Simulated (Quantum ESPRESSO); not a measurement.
# CaO (001), rock salt: the electronic dielectric constant against in-plane strain

How does ε∞, from linear response (ph.x, fixed occupations, ions clamped), follow the in-plane strain?

Calculated with Quantum ESPRESSO 7.5, PBEsol, GBRV 1.5 ultrasoft potentials, cutoff 680 eV, Fermi–Dirac smearing 0.02 eV, k-mesh 8×8×6, no spin polarisation, no spin-orbit coupling in one row; meshes follow the cell at fixed spacing.

| in-plane strain (%) | V (Å³/atom) | ε_xx | ε_yy | ε_zz | mean | gap (eV) |
| --- | --- | --- | --- | --- | --- | --- |
| −3 | 12.948 | 3.892 | 3.892 | 3.833 | 3.873 | 3.435 |
| −1 | 13.337 | 3.862 | 3.862 | 3.843 | 3.856 | 3.512 |
| 0 | 13.537 | 3.848 | 3.848 | 3.848 | 3.848 | 3.550 |
| 1 | 13.739 | 3.835 | 3.835 | 3.852 | 3.841 | 3.499 |
| 2 | 13.945 | 3.823 | 3.823 | 3.855 | 3.834 | 3.451 |
| 3 | 14.152 | 3.813 | 3.813 | 3.858 | 3.828 | 3.405 |

**Question.** Give the mean ε∞ and the long-wavelength refractive index at x = -2, a row left out above (x is the first column).

Least squares with ε = e0 + e1 x + e2 x² gives e0 = 3.8481, e1 = −0.0075143 and e2 = 0.0002619. At x = -2 this is 3.864, so n = √ε = 1.966 as an average over directions. The run itself gives 3.864, so the estimate misses by 0.000, a rounding's worth.

Along the table the mean ε∞ doesn't follow the smallest gap simply. Semilocal functionals tend to give ε∞ too large, the k-mesh wasn't converged for it (a zone-centred mesh of this size overestimates it where the gap is small), and polar lattice vibrations add to the static constant, which isn't calculated here.

Wall times in the study that this comes from, which may hold more runs than are used here (Quantum ESPRESSO's pw.x, PBEsol, CaO, cutoff 680.3 eV), all on 4 MPI ranks of Intel Xeon at 2.60GHz (Ice Lake), shared host:

| run | atoms | k-mesh | runs | wall time |
| --- | --- | --- | --- | --- |
| cell relaxation | 2 | 10×10×10 | 1 | 7.8 s |
| cell relaxation, bands at fixed density and linear response | 4 | 8×8×6 | 6 | 1.9 to 2.3 min each |
| cell relaxation, bands at fixed density and linear response | 4 | 9×9×6 | 1 | 2.1 min |
